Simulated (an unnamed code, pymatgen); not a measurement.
**Powder patterns of SnCl₃ with pymatgen**

Wanted: positions, intensities and indices of the lines of SnCl3. The structure is made up (other elements in a known structure type) and was relaxed with DFT (r2SCAN) in that symmetry; it need not be stable.

Library: pymatgen 2026.9.24; kinematic powder X-ray diffraction, neutral independent atoms without anomalous dispersion, Lorentz-polarisation factor of an unpolarised beam without monochromator. For the neutron runs: kinematic powder neutron diffraction, constant wavelength, bound coherent scattering lengths of natural elements, Lorentz factor 1/(sin² θ cos θ), nuclear scattering alone.

## Run 1: Cu Kα (mean) X-rays, λ = 1.54184 Å

File sample.cif:

```cif
data_sample
_cell_length_a 5.16825
_cell_length_b 5.16825
_cell_length_c 5.16825
_cell_angle_alpha 90.0000
_cell_angle_beta 90.0000
_cell_angle_gamma 90.0000
_space_group_name_H-M_alt 'Pm-3m'
_space_group_IT_number 221
loop_
_space_group_symop_operation_xyz
  'x,y,z'
  '-x,-y,-z'
  '-y,x,z'
  'y,-x,-z'
  '-x,-y,z'
  'x,y,-z'
  'y,-x,z'
  '-y,x,-z'
  'x,-y,-z'
  '-x,y,z'
  '-y,-x,-z'
  'y,x,z'
  '-x,y,-z'
  'x,-y,z'
  'y,x,-z'
  '-y,-x,z'
  'z,x,y'
  '-z,-x,-y'
  'z,-y,x'
  '-z,y,-x'
  'z,-x,-y'
  '-z,x,y'
  'z,y,-x'
  '-z,-y,x'
  '-z,x,-y'
  'z,-x,y'
  '-z,-y,-x'
  'z,y,x'
  '-z,-x,y'
  'z,x,-y'
  '-z,y,x'
  'z,-y,-x'
  'y,z,x'
  '-y,-z,-x'
  'x,z,-y'
  '-x,-z,y'
  '-y,z,-x'
  'y,-z,x'
  '-x,z,y'
  'x,-z,-y'
  '-y,-z,x'
  'y,z,-x'
  '-x,-z,-y'
  'x,z,y'
  'y,-z,-x'
  '-y,z,x'
  'x,-z,y'
  '-x,z,-y'
loop_
_atom_site_label
_atom_site_type_symbol
_atom_site_fract_x
_atom_site_fract_y
_atom_site_fract_z
_atom_site_occupancy
  Sn1 Sn 0.000000 0.000000 0.000000 1
  Cl1 Cl 0.000000 0.500000 0.000000 1
```

File run.py:

```python
from pymatgen.analysis.diffraction.xrd import ATOMIC_SCATTERING_PARAMS, XRDCalculator
from pymatgen.core import Structure

# the library's third Sn coefficient (2.118) makes f(Sn) 14 % too large; refitted to Waasmaier-Kirfel values
ATOMIC_SCATTERING_PARAMS["Sn"][2][0] = 2.78
s = Structure.from_file("sample.cif")
print(s.composition.formula, "|", len(s), "sites | density %.3f g/cm^3" % s.density)
calc = XRDCalculator(wavelength="CuKa", debye_waller_factors={"Sn": 0.81, "Cl": 1.62})
pat = calc.get_pattern(s, two_theta_range=(10, 100))
rows = sorted(zip(pat.y, pat.x, pat.d_hkls, pat.hkls), key=lambda r: -r[0])[:25]
print("the strongest lines\n     I   2theta       d  hkl")
for i, tt, d, hkls in rows:
    print("%6.1f %8.3f %7.4f  " % (i, tt, d) + " ".join("(" + " ".join(map(str, h["hkl"])) + ")x%d" % h["multiplicity"] for h in hkls))
```

```console
$ python run.py
```

```text
Sn1 Cl3 | 4 sites | density 2.707 g/cm^3
the strongest lines
     I   2theta       d  hkl
 100.0   17.157  5.1683  (1 0 0)x6
  44.2   38.968  2.3113  (2 1 0)x24
  33.0   34.715  2.5841  (2 0 0)x6
  22.9   24.356  3.6545  (1 1 0)x12
  19.9   53.166  1.7228  (2 2 1)x24 (3 0 0)x6
  19.8   49.909  1.8273  (2 2 0)x12
  10.6   42.862  2.1099  (2 1 1)x24
   9.3   75.907  1.2535  (4 1 0)x24 (3 2 2)x24
   7.9   65.071  1.4334  (3 2 0)x24
   6.6   83.685  1.1557  (4 2 0)x24
   6.4   86.245  1.1278  (4 2 1)x48
   6.0   62.225  1.4919  (2 2 2)x8
   5.1   67.852  1.3813  (3 2 1)x48
   4.9   93.899  1.0550  (4 2 2)x24
   4.6   56.289  1.6343  (3 1 0)x24
   3.1   96.460  1.0337  (5 0 0)x6 (4 3 0)x24
   2.8   99.033  1.0136  (5 1 0)x24 (4 3 1)x48
   2.5   73.262  1.2921  (4 0 0)x6
   2.4   78.522  1.2182  (4 1 1)x24 (3 3 0)x12
   1.2   88.797  1.1019  (3 3 2)x24
   0.4   59.303  1.5583  (3 1 1)x24
   0.2   81.112  1.1857  (3 3 1)x24
   0.2   29.946  2.9839  (1 1 1)x8
```

Time and hardware: 1.5 s on 4 threads of Arm Neoverse V1, with other jobs on the host, peak memory 0.16 GiB.

23 lines are printed; the strongest is 100 at 17.16° (d = 5.168 Å).

## Run 2: neutrons of λ = 1.622 Å

Contents of run.py:

```python
from pymatgen.analysis.diffraction.neutron import NDCalculator
from pymatgen.core import Lattice, Structure

s = Structure.from_spacegroup(
    "Pm-3m", Lattice.cubic(5.16825),
    ["Sn", "Cl"],
    [[0, 0, 0],
     [0, 0.5, 0]], tol=1e-3)
print(s.composition.formula, "|", len(s), "sites | density %.3f g/cm^3" % s.density)
calc = NDCalculator(wavelength=1.622)
pat = calc.get_pattern(s, two_theta_range=(5, 90))
rows = sorted(zip(pat.y, pat.x, pat.d_hkls, pat.hkls), key=lambda r: -r[0])[:25]
print("the strongest lines\n     I   2theta       d  hkl")
for i, tt, d, hkls in rows:
    print("%6.1f %8.3f %7.4f  " % (i, tt, d) + " ".join("(" + " ".join(map(str, h["hkl"])) + ")x%d" % h["multiplicity"] for h in hkls))
```

```console
$ python run.py
```

```text
Sn1 Cl3 | 4 sites | density 2.707 g/cm^3
the strongest lines
     I   2theta       d  hkl
 100.0   89.138  1.1557  (4 2 0)x24
  99.4   52.698  1.8273  (2 2 0)x12
  93.8   36.582  2.5841  (2 0 0)x6
  73.7   18.056  5.1683  (1 0 0)x6
  68.2   31.542  2.9839  (1 1 1)x8
  62.9   62.724  1.5583  (3 1 1)x24
  62.2   41.083  2.3113  (2 1 0)x24
  47.2   65.856  1.4919  (2 2 2)x8
  45.8   56.167  1.7228  (3 0 0)x6 (2 2 1)x24
  44.9   80.631  1.2535  (4 1 0)x24 (3 2 2)x24
  42.6   86.314  1.1857  (3 3 1)x24
  28.6   77.758  1.2921  (4 0 0)x6
  27.2   68.913  1.4334  (3 2 0)x24
   3.4   25.643  3.6545  (1 1 0)x12
   2.4   45.210  2.1099  (2 1 1)x24
   2.3   71.909  1.3813  (3 2 1)x48
   1.5   59.501  1.6343  (3 1 0)x24
   1.5   83.480  1.2182  (4 1 1)x24 (3 3 0)x12
```

It took 1.5 s on 4 threads of Arm Neoverse V1, with other jobs on the host, peak memory 0.16 GiB.

18 lines are printed; the strongest is 420 at 89.14° (d = 1.156 Å).

## Run 3

run.py:

```python
from pymatgen.analysis.diffraction.xrd import ATOMIC_SCATTERING_PARAMS, XRDCalculator
from pymatgen.core import Lattice, Structure

# the library's third Sn coefficient (2.118) makes f(Sn) 14 % too large; refitted to Waasmaier-Kirfel values
ATOMIC_SCATTERING_PARAMS["Sn"][2][0] = 2.78
s = Structure.from_spacegroup(
    "Pm-3m", Lattice.cubic(5.16825),
    ["Sn", "Cl"],
    [[0, 0, 0],
     [0, 0.5, 0]], tol=1e-3)
print(s.composition.formula, "|", len(s), "sites | density %.3f g/cm^3" % s.density)
calc = XRDCalculator(wavelength="CuKa1", debye_waller_factors={"Sn": 40.0, "Cl": 40.0})
pat = calc.get_pattern(s, two_theta_range=(10, 105))
print("two_theta,d_spacing,intensity,reflections")
for tt, d, i, hkls in zip(pat.x, pat.d_hkls, pat.y, pat.hkls):
    if i < 2:
        continue
    print(f"{tt:.3f},{d:.4f},{i:.2f}," + " ".join("(" + " ".join(map(str, h["hkl"])) + ")x%d" % h["multiplicity"] for h in hkls))
```

```console
$ python run.py
```

```text
Sn1 Cl3 | 4 sites | density 2.707 g/cm^3
two_theta,d_spacing,intensity,reflections
17.143,5.1683,100.00,(1 0 0)x6
24.336,3.6545,10.82,(1 1 0)x12
34.685,2.5841,3.74,(2 0 0)x6
38.934,2.3113,2.38,(2 1 0)x24
```

Run time: 1.5 s on 4 threads of Arm Neoverse V1 (shared host), peak memory 0.16 GiB.

What went wrong?

The fault: Debye-Waller factor far too large. B = 40 Å² means r.m.s. displacements of 0.71 Å, past melting; high-angle lines vanish. This output isn't the pattern of the compound under the conditions meant.

## Run 4: Cu Kα (mean) X-rays, λ = 1.54184 Å

run.py:

```python
from pymatgen.analysis.diffraction.xrd import ATOMIC_SCATTERING_PARAMS, XRDCalculator
from pymatgen.io.cif import CifParser

# the library's third Sn coefficient (2.118) makes f(Sn) 14 % too large; refitted to Waasmaier-Kirfel values
ATOMIC_SCATTERING_PARAMS["Sn"][2][0] = 2.78
s = CifParser("sample.cif", occupancy_tolerance=1.01).parse_structures(primitive=False)[0]
print(s.composition.formula, "|", len(s), "sites | density %.3f g/cm^3" % s.density)
calc = XRDCalculator(wavelength="CuKa", debye_waller_factors={"Sn": 1.14, "Cl": 1.34})
pat = calc.get_pattern(s, two_theta_range=(10, 85))
print("2theta      d       I   hkl x multiplicity")
for tt, d, i, hkls in zip(pat.x, pat.d_hkls, pat.y, pat.hkls):
    if i >= 0.1:
        print("%7.3f %7.4f %7.2f  " % (tt, d, i) + " ".join("(" + " ".join(map(str, h["hkl"])) + ")x%d" % h["multiplicity"] for h in hkls))
```

```console
$ python run.py
```

```text
Sn1 Cl3 | 4 sites | density 2.707 g/cm^3
2theta      d       I   hkl x multiplicity
 17.157  5.1683  100.00  (1 0 0)x6
 24.356  3.6545   22.50  (1 1 0)x12
 29.946  2.9839    0.12  (1 1 1)x8
 34.715  2.5841   32.99  (2 0 0)x6
 38.968  2.3113   43.56  (2 1 0)x24
 42.862  2.1099   10.00  (2 1 1)x24
 49.909  1.8273   19.74  (2 2 0)x12
 53.166  1.7228   19.33  (2 2 1)x24 (3 0 0)x6
 56.289  1.6343    4.19  (3 1 0)x24
 59.303  1.5583    0.26  (3 1 1)x24
 62.225  1.4919    5.92  (2 2 2)x8
 65.071  1.4334    7.51  (3 2 0)x24
 67.852  1.3813    4.41  (3 2 1)x48
 73.262  1.2921    2.47  (4 0 0)x6
 75.907  1.2535    8.76  (4 1 0)x24 (3 2 2)x24
 78.522  1.2182    2.02  (4 1 1)x24 (3 3 0)x12
 81.112  1.1857    0.11  (3 3 1)x24
 83.685  1.1557    6.42  (4 2 0)x24
```

It took 1.5 s on 4 threads of Arm Neoverse V1 (shared host), peak memory 0.16 GiB.

18 lines are printed; the strongest is 100 at 17.16° (d = 5.168 Å).

**Reading.** The cell of run 1 is cubic, Pm-3m. In the true structure no condition holds for general hkl: the lattice is primitive. The space group sets no further condition on zones or rows. Absences alone leave P23, Pm-3, P432, P-43m and Pm-3m; intensities must choose among them.

[Logs are printed without paths, hosts, clocks, repeated set-up lines and the standing remarks that a program may print on its own settings, such as how far it seeks lower states.]

[A formula made up here can match a known compound.]
